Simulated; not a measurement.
# Simulated STM of Co(0001)-(2x1)-As, fcc site, part 3 of 3

Aim: Tersoff-Hamann images and vacuum spectra of Co(0001)-(2x1)-As, fcc site.

Plane-wave DFT, LDA, built-in PAW (the session's first sound run).

So far, work function, upper face (eV): step 2 (relaxing the slab) 4.86.

### Step 3. Band densities for the images (continued)

Level of this step: plane-wave DFT, LDA, built-in PAW; Tersoff-Hamann images.

Band density in the ca plane at fractional y = 0.000, with atoms of Co within 0.2 Å of it.

Values in units of 1e-1 Å⁻³, 7 rows by 16 columns, each cell a mean:
```
0.1 0.1 0.2 2.2 0.1 0.1 0.5 3.4 0.1 0.0 0.0 0.0 0.0 0.0 0.0 0.0
0.2 0.3 0.1 0.1 0.1 0.3 0.1 0.2 0.0 0.0 0.0 0.0 0.0 0.0 0.0 0.0
0.1 0.2 0.1 1.1 0.1 0.2 0.3 1.6 0.1 0.0 0.0 0.0 0.0 0.0 0.0 0.0
0.1 0.1 0.2 5.2 0.1 0.1 0.8 7.2 0.2 0.1 0.0 0.0 0.0 0.0 0.0 0.0
0.1 0.2 0.1 0.4 0.1 0.2 0.2 0.5 0.1 0.1 0.0 0.0 0.0 0.0 0.0 0.0
0.2 0.3 0.1 0.2 0.1 0.3 0.1 0.2 0.1 0.1 0.0 0.0 0.0 0.0 0.0 0.0
0.1 0.1 0.2 4.1 0.1 0.1 0.8 4.8 0.1 0.1 0.0 0.0 0.0 0.0 0.0 0.0
```
Columns run along c (16.0 Å, from fractional 0.29 to 0.93 of the cell), rows up along a (5.0 Å). Atoms in or near the plane, at fractional coordinates: Co at (0.42, 0.00), Co at (0.42, 0.50), Co at (0.57, 0.99), Co at (0.57, 0.50).

By hand: a state at energy E under a flat barrier decays with κ = 0.512 √(barrier in eV) Å⁻¹. For the window at +0.05 V the mean barrier is 4.87 − (+0.03) = 4.85 eV, so κ = 1.13 Å⁻¹ for states at the zone centre; the fit gives 1.23 Å⁻¹. It is larger, as for states with momentum along the surface, which decay faster.

Over the biases and setpoints the corrugation runs from 0.17 to 0.63 Å.

### Step 4. A changed input

A run with a changed input: it repeats the earlier run that gave the images with kpoints.mp_grid.grid from [18, 30, 1] to [4, 7, 1]; its output block differs too.

Input file input.yaml:

```yaml
crystal:
  lattice:
    - [5.02, 0.0, 0.0]
    - [1.255, 2.1737237635, 0.0]
    - [0.0, 0.0, 25.1421596211]
  atoms:
    - { symbol: Co, position: [0.33333333, 0.66666667, 0.3380775609], spin: 1.7 }
    - { symbol: Co, position: [0.83333333, 0.66666667, 0.3380775609], spin: 1.7 }
    - { symbol: Co, position: [0.0, 0.0, 0.4190415684], spin: 1.7 }
    - { symbol: Co, position: [0.5, 0.0, 0.4190415684], spin: 1.7 }
    - { symbol: Co, position: [0.3340500076, 0.6661983875, 0.496218401], spin: 1.7 }
    - { symbol: Co, position: [0.8333878383, 0.6667731855, 0.4942974747], spin: 1.7 }
    - { symbol: Co, position: [-0.0109106336, 0.0110222041, 0.5703907933], spin: 1.7 }
    - { symbol: Co, position: [0.5037678213, -0.0035689449, 0.571395827], spin: 1.7 }
    - { symbol: As, position: [0.1715351163, 0.328490628, 0.642600035] }
magnetization:
  spin_polarized: true
kpoints:
  mp_grid: { grid: [4, 7, 1] }
hamiltonian:
  xc: lda
scf:
  occupations: { method: fermi_dirac, width: 0.05 }
  convergence: { dr2_threshold: 1.0e-09 }
  n_extra_bands: 20
efield:
  axis: 3
  dipole_correction: true
  ramp_position: 0.97
  ramp_width: 0.06
output:
  band_densities: [{ e_range: [-0.4, 0] }, { e_range: [0, 0.4] }]
  write_potential: true
  write_density: true
  volumetric_format: npy
```

Run with:

```sh
$ dft run input.yaml --threads 4 --pin off --max-ram 12288MiB --backend cpu --events-out ev --progress --plain --runs-dir out
```

Numbers of over 12 decimals in the logs are rounded to 6 here.

Output:

```text
[...]
Crystal: 9 atoms, lattice volume = 274.354 Å³
Basis set: ecut = 420 eV, 5391 PW (Γ)
Bands: 96, of which v1, the nominal top of the filled ones, is band 76 counted from 1 (75 counted from 0)
Symmetry: 1 space group operations
k-points: 15 of 28 (time reversal used)
[...]
Starting moments: Σ|m| = 13.6 μB on 8 of 9 sites
[...]
SCF iter   1: F=—  HF=-45269.103444 eV  |F-HF|=—  |Δ(HF+E_count)|=         —  Δρ=4.86e-2 (↑2.85e-2 ↓4.86e-2)  dr2=2.05e1  dr2_m=1.48e0  M=12.808 μB ∫|m|=13.285 μB  β_m=1.00  ethr=3.10e-3  p=0.000 e·Å  D=1.48e-6 V/Å  ΔV_dip=-0.00 eV  dr2_dipole=1.15e0  V_vac-E_F(+/−)=7.63/7.63 eV  ⟨swp⟩=10.3  Hψ=14693  notcnv=0  defer=66
[...]
SCF iter  19: F=-45272.803399 eV  HF=-45272.803399 eV  |F-HF|=2.98e-10  |Δ(HF+E_count)|=   6.77e-9  Δρ=9.84e-8 (↑3.04e-8 ↓9.84e-8)  dr2=6.04e-11  dr2_m=4.28e-12  M=11.814 μB ∫|m|=12.743 μB  ethr=1.00e-12  p=0.029 e·Å  D=1.93e-2 V/Å  ΔV_dip=-0.49 eV  dr2_dipole=4.66e-12  V_vac-E_F(+/−)=4.84/5.32 eV  ⟨swp⟩=2.1  Hψ=6674  notcnv=0
SCF 1 converged in 19 iterations: F = -45272.803399 eV  dr2 = 6.04e-11
[...]
SCF converged after 19 iterations
Magnetization: 11.8136 μB (81.4068 up, 69.5932 down)
Absolute magnetization: 12.7458 μB (∫|ρ↑−ρ↓|, with the PAW one-centre terms)
[...]
Per-site moments (μB) at R_I (Å): [(1.760974, 1.030734), (1.757388, 1.030734), (1.651361, 0.982989), (1.658867, 0.983166), (1.606777, 0.984112), (1.499628, 0.982989), (1.027900, 0.967366), (1.232784, 0.948849), (-0.041076, 0.948849)]
Free energy (F): -45272.803399 eV
[...]
Internal energy: -45272.715056 eV  (E = F + TS)
E sigma→0 (E₀):  -45272.759227 eV
Entropy (-TS):   -0.088344 eV (-9.816 meV/atom)
Fermi energy:    3.509124 eV
Dipole field:    D = 0.019296 V/Å  (p = 0.029256 e·Å, saw-weighted, corrected)
Work function:   Φ+ = 4.8382 eV   Φ− = 5.3233 eV
[...]
--- Band table (eV; the first three rows and the last of 30) ---
  k-point 0 ↑: bands = [... 72 lower, 2.5451, 2.6338, 2.6601, 2.8415, 2.8592, 2.8637, 2.9286, 3.0187, ... 16 higher]
  k-point 1 ↑: bands = [... 72 lower, 2.1934, 2.3035, 2.4681, 2.6393, 2.6741, 2.7892, 2.8659, 2.9192, ... 16 higher]
  k-point 2 ↑: bands = [... 72 lower, 2.3086, 2.3437, 2.4545, 2.6457, 2.7301, 2.8335, 2.9900, 3.0171, ... 16 higher]
  k-point 14 ↓: bands = [... 72 lower, 4.1408, 4.2425, 4.3002, 4.4235, 4.5100, 4.5773, 4.6497, 4.9794, ... 16 higher]
--- Band densities, each state counted as filled ---
  window                                       electrons  max residual (eV)  cut levels
  e_range: [-0.4, 0]                 1.071429 + 2.750000             2.5e-6           0
  e_range: [0, 0.4]                  1.000000 + 2.892857             1.2e-5           0
```

Run time: 76 s. Hardware: 4 threads of Arm Neoverse V1, shared host; peak memory 1.4 GiB.

| quantity | this run | earlier run | difference |
| --- | --- | --- | --- |
| work function, upper face (eV) | 4.838 | 4.872 | -0.034 |
| work function, lower face (eV) | 5.323 | 5.346 | -0.023 |
| dipole along the normal (e·Å) | 0.02926 | 0.02858 | 6.7e-4 |
| total moment (μB) | 11.81 | 11.93 | -0.12 |
| decay constant at -0.4 V (Å⁻¹) | 1.294 | 1.276 | 0.018 |
| corrugation at -0.4 V, setpoint from 3 Å (Å) | 0.7376 | 0.6180 | 0.12 |
| corrugation at -0.4 V, setpoint from 3 Å, polarised tip (Å) | 0.6950 | 0.5430 | 0.15 |
| decay constant at +0.4 V (Å⁻¹) | 1.177 | 1.220 | -0.043 |
| corrugation at +0.4 V, setpoint from 3 Å (Å) | 0.3767 | 0.4568 | -0.080 |

What moves beyond 0.01 in its unit (for the dipole 0.5 % and 5e-5 e·Å, for corrugations under 0.1 Å a tenth of their size): corrugation at -0.4 V, setpoint from 3 Å, polarised tip (+0.152 Å), corrugation at -0.4 V, setpoint from 3 Å (+0.12 Å), corrugation at +0.4 V, setpoint from 3 Å (-0.0801 Å), total moment (-0.119 μB) and dipole along the normal (+0.000673 e·Å), among others.

The change shows in the results, which are not taken further.

### Step 5. Varying the input: scf.algorithm = "density_mixing"

Another changed input: it repeats the earlier run that gave the images with scf.algorithm to density_mixing; its output block differs too.

Changes to input.yaml since step 4:

```diff
@@ -18,3 +18,3 @@
 kpoints:
-  mp_grid: { grid: [4, 7, 1] }
+  mp_grid: { grid: [18, 30, 1] }
 hamiltonian:
@@ -25,2 +25,3 @@
   n_extra_bands: 20
+  algorithm: density_mixing
 efield:
```

Output:

```text
[...]
Crystal: 9 atoms, lattice volume = 274.354 Å³
Basis set: ecut = 420 eV, 5391 PW (Γ)
Bands: 96, of which v1, the nominal top of the filled ones, is band 76 counted from 1 (75 counted from 0)
Symmetry: 1 space group operations
k-points: 272 of 540 (time reversal used)
[...]
Starting moments: Σ|m| = 13.6 μB on 8 of 9 sites
[...]
SCF iter   1: F=—  HF=-45269.119545 eV  |F-HF|=—  |Δ(HF+E_count)|=         —  Δρ=4.69e-2 (↑3.03e-2 ↓4.69e-2)  dr2=2.02e1  dr2_m=1.38e0  M=12.591 μB ∫|m|=13.059 μB  β_m=1.00  ethr=3.10e-3  p=0.000 e·Å  D=1.48e-6 V/Å  ΔV_dip=-0.00 eV  dr2_dipole=1.09e0  V_vac-E_F(+/−)=7.62/7.62 eV  ⟨swp⟩=10.6  Hψ=272117  notcnv=0  defer=1041
[...]
SCF iter  18: F=-45272.866109 eV  HF=-45272.866109 eV  |F-HF|=3.49e-10  |Δ(HF+E_count)|=   1.68e-8  Δρ=6.33e-8 (↑2.92e-8 ↓6.33e-8)  dr2=3.26e-11  dr2_m=1.56e-12  M=11.933 μB ∫|m|=12.869 μB  ethr=1.00e-12  p=0.029 e·Å  D=1.89e-2 V/Å  ΔV_dip=-0.47 eV  dr2_dipole=3.02e-12  V_vac-E_F(+/−)=4.87/5.35 eV  ⟨swp⟩=2.4  Hψ=125609  notcnv=0
SCF 1 converged in 18 iterations: F = -45272.866109 eV  dr2 = 3.26e-11
[...]
SCF converged after 18 iterations
Magnetization: 11.9329 μB (81.4664 up, 69.5336 down)
Absolute magnetization: 12.8727 μB (∫|ρ↑−ρ↓|, with the PAW one-centre terms)
[...]
Per-site moments (μB) at R_I (Å): [(1.772620, 1.030734), (1.766482, 1.030734), (1.646760, 0.982989), (1.656470, 0.983166), (1.603268, 0.984112), (1.510411, 0.982989), (1.088180, 0.967366), (1.271132, 0.948849), (-0.030591, 0.948849)]
Free energy (F): -45272.866109 eV
[...]
Internal energy: -45272.783768 eV  (E = F + TS)
E sigma→0 (E₀):  -45272.824938 eV
Entropy (-TS):   -0.082341 eV (-9.149 meV/atom)
Fermi energy:    3.490363 eV
Dipole field:    D = 0.018852 V/Å  (p = 0.028583 e·Å, saw-weighted, corrected)
Work function:   Φ+ = 4.8722 eV   Φ− = 5.3461 eV
[...]
--- Band table (eV; the first three rows and the last of 544) ---
  k-point 0 ↑: bands = [... 72 lower, 2.5247, 2.6133, 2.6336, 2.8139, 2.8359, 2.8465, 2.9037, 2.9996, ... 16 higher]
  k-point 1 ↑: bands = [... 72 lower, 2.4505, 2.5989, 2.6339, 2.8034, 2.8292, 2.8578, 2.8799, 2.9247, ... 16 higher]
  k-point 2 ↑: bands = [... 72 lower, 2.3752, 2.5126, 2.6110, 2.6703, 2.7436, 2.8409, 2.8540, 2.9571, ... 16 higher]
  k-point 271 ↓: bands = [... 72 lower, 4.0632, 4.2979, 4.3209, 4.4339, 4.5687, 4.6836, 4.7128, 5.5083, ... 16 higher]
--- Band densities, each state counted as filled ---
  window                                       electrons  max residual (eV)  cut levels
  e_range: [-0.4, 0]                 1.122222 + 2.900000             3.8e-6           0
  e_range: [0, 0.4]                  0.727778 + 2.781481             9.4e-6           0
```

Elapsed: 22 min, on 4 threads; peak memory 11 GiB.

Tip height over the top atom over a1 and a2. Constant current at the density 4.706e-05 e/Å^3, sample bias -0.4 V.

Ten even steps from '0' (2.60 Å) to '9' (3.21 Å):
```
888887764311123567
888887654311124567
888887654211124567
888887654211124577
899887653210124578
999887653210124578
999987643200124578
999987653200024578
999987653100023578
999998653200013578
999998753200013568
899998754200013567
899998764200013467
899998764210013467
899998764210013467
889998764310013467
889988764310123467
788888764311123567
```
Columns: a1 from 0 to 0.944; rows upwards: a2 from 0 to 0.944.

Tip height over the top atom over a1 and a2. Constant current at the density 4.613e-05 e/Å^3, sample bias -0.4 V, tip polarisation 0.4 along the up spin.

Ten even steps from '_' (2.66 Å) to '@' (3.20 Å):
```
##%%%%%%%%####**==--......::--==**##
##%%%%%%%%##**++==--......::--++**##
%%%%%%%%%%##**++==--......::--++**##
%%%%%%%%####**++==::..__..::--++**##
%%%%%%%%%%##**++--::..__..::--++**##
%%@@@@%%%%##**++--::..__..::--++##%%
@@@@@@@@%%##**==--::..____::--++##%%
@@@@@@@@%%##**++--::______..--++##%%
@@@@@@@@%%##**++--::______..--++**%%
@@@@@@@@@@%%**++--::______..--++**%%
@@@@@@@@@@%%##++--::______..--==**##
%%@@@@@@@@%%##++==::______..::==**##
%%@@@@@@@@%%##**==::..____..::==**##
%%@@@@@@@@%%##**==::..____..::==++##
%%%%@@@@@@%%##**==--..____..::==++##
##%%@@@@@@%%##**==--..____..::==++**
##%%%%@@%%%%##**==--..____..--==++**
##%%%%%%%%%%##**==--..__....--==++**
```
Columns: a1 from 0 to 0.944; rows upwards: a2 from 0 to 0.944.

Tip height over the top atom over a1 and a2. Constant current at the density 3.578e-05 e/Å^3, sample bias +0.4 V.

Ten even steps from '0' (2.72 Å) to '9' (3.17 Å):
```
778888765321113456
778887765321123456
788877664321123467
888877654321123567
888877654321123567
888887654311123567
899887654210013568
999987654210013568
999988654210013468
999998754210012467
899998764210002467
899998764310002357
899998764310001357
889999865310001356
789998865320001356
788998865321012346
788888765321012356
778888765421112356
```
Columns: a1 from 0 to 0.944; rows upwards: a2 from 0 to 0.944.

Tip height over the top atom over a1 and a2. Constant current at the density 4.281e-05 e/Å^3, sample bias +0.4 V, tip polarisation 0.4 along the up spin.

Ten even steps from '_' (2.75 Å) to '@' (3.16 Å):
```
####%%%%%%%%##**++==::......::==++**
####%%%%%%####**++==::......::==++**
##%%%%%%%%####**++==::......--==++**
##%%%%%%####****++--::....::--==**##
%%%%%%%%%%##**++==--::......--==**##
%%%%%%%%%%##**++==--::......--==**##
%%@@@@@@%%##**++==--....__..--==**##
%%@@@@@@%%##**++==::..____..::==**##
%%@@@@@@@@%%##++==::..____..::==**##
%%@@@@@@@@%%##**==::..______::==**##
%%@@@@@@@@%%##**==--..______::==++##
%%@@@@@@@@@@%%**++--..______..--++##
%%@@@@@@@@@@%%**++--..______..--++**
##%%@@@@@@@@%%##++--::______..--++**
##%%@@@@@@@@%%##++==::..____..--==**
##%%%%@@@@@@%%##++==::..____..--==**
##%%%%@@@@%%%%##++==::..__..::--==**
####%%%%%%%%%%##++==::......::--++**
```
Columns: a1 from 0 to 0.944; rows upwards: a2 from 0 to 0.944.

| quantity | this run | earlier run | difference |
| --- | --- | --- | --- |
| work function, upper face (eV) | 4.872 | 4.872 | -1.4e-11 |
| work function, lower face (eV) | 5.346 | 5.346 | 1.1e-11 |
| dipole along the normal (e·Å) | 0.02858 | 0.02858 | 1.5e-12 |
| total moment (μB) | 11.93 | 11.93 | 1.4e-14 |
| decay constant at -0.4 V (Å⁻¹) | 1.276 | 1.276 | 1.4e-10 |
| corrugation at -0.4 V, setpoint from 3 Å (Å) | 0.6180 | 0.6180 | -1.5e-11 |
| corrugation at -0.4 V, setpoint from 3 Å, polarised tip (Å) | 0.5430 | 0.5430 | -2.0e-11 |
| decay constant at +0.4 V (Å⁻¹) | 1.220 | 1.220 | -1.6e-10 |
| corrugation at +0.4 V, setpoint from 3 Å (Å) | 0.4568 | 0.4568 | -4.1e-11 |

Nothing in the table moves by 0.01 in its unit (for the dipole 0.5 % and 5e-5 e·Å).

### Step 6. What came out

- work function: 4.87 eV
- filled states, sample bias -0.05 V, setpoint the mean density at 3 Å: corrugation 0.58 Å, highest over As
- filled states, sample bias -0.05 V, setpoint the mean density at 4.5 Å: corrugation 0.24 Å, highest over As
- filled states, sample bias -0.4 V, setpoint the mean density at 3 Å: corrugation 0.62 Å, highest over As
- filled states, sample bias -0.4 V, setpoint the mean density at 4.5 Å: corrugation 0.27 Å, highest over As
- filled states, sample bias -1.2 V, setpoint the mean density at 3 Å: corrugation 0.63 Å, highest over As
- filled states, sample bias -1.2 V, setpoint the mean density at 4.5 Å: corrugation 0.28 Å, highest over As
- empty states, sample bias +0.05 V, setpoint the mean density at 3 Å: corrugation 0.55 Å, highest over As
- empty states, sample bias +0.05 V, setpoint the mean density at 4.5 Å: corrugation 0.22 Å, highest over As
- empty states, sample bias +0.4 V, setpoint the mean density at 3 Å: corrugation 0.46 Å, highest over As
- empty states, sample bias +0.4 V, setpoint the mean density at 4.5 Å: corrugation 0.18 Å, highest over As
- empty states, sample bias +1.2 V, setpoint the mean density at 3 Å: corrugation 0.42 Å, highest over As
- empty states, sample bias +1.2 V, setpoint the mean density at 4.5 Å: corrugation 0.17 Å, highest over As

In words: The bright spots lie over As in the filled states and over As in the empty states, with corrugations from 0.17 to 0.63 Å. Between 3 and 5 Å the density falls as exp(−2κz) with κ from 1.17 to 1.30 Å⁻¹, so the current drops by a factor of 10 to 14 per ångström. A spin-polarised tip changes the corrugation; over all biases run the largest change is from 0.58 to 0.48 Å. Windows of 0.1 eV or less hold few states of the mesh, so their images are sensitive to sampling. The Tersoff-Hamann model takes an s-wave tip and leaves out forces between tip and sample. The in-plane cell was held at the value typed in, not relaxed. The magnetic order is the one reached from the typed start; other orders were not compared. Spin-orbit coupling is left out.

[Logs are printed without paths, hosts, clocks, repeated set-up lines and the standing remarks that a program may print on its own settings, such as how far it seeks lower states.]

[Hosts, paths, dates, database ids (printed as entryN), source tags and the programs' standing remarks are cut or masked in the printed files.]
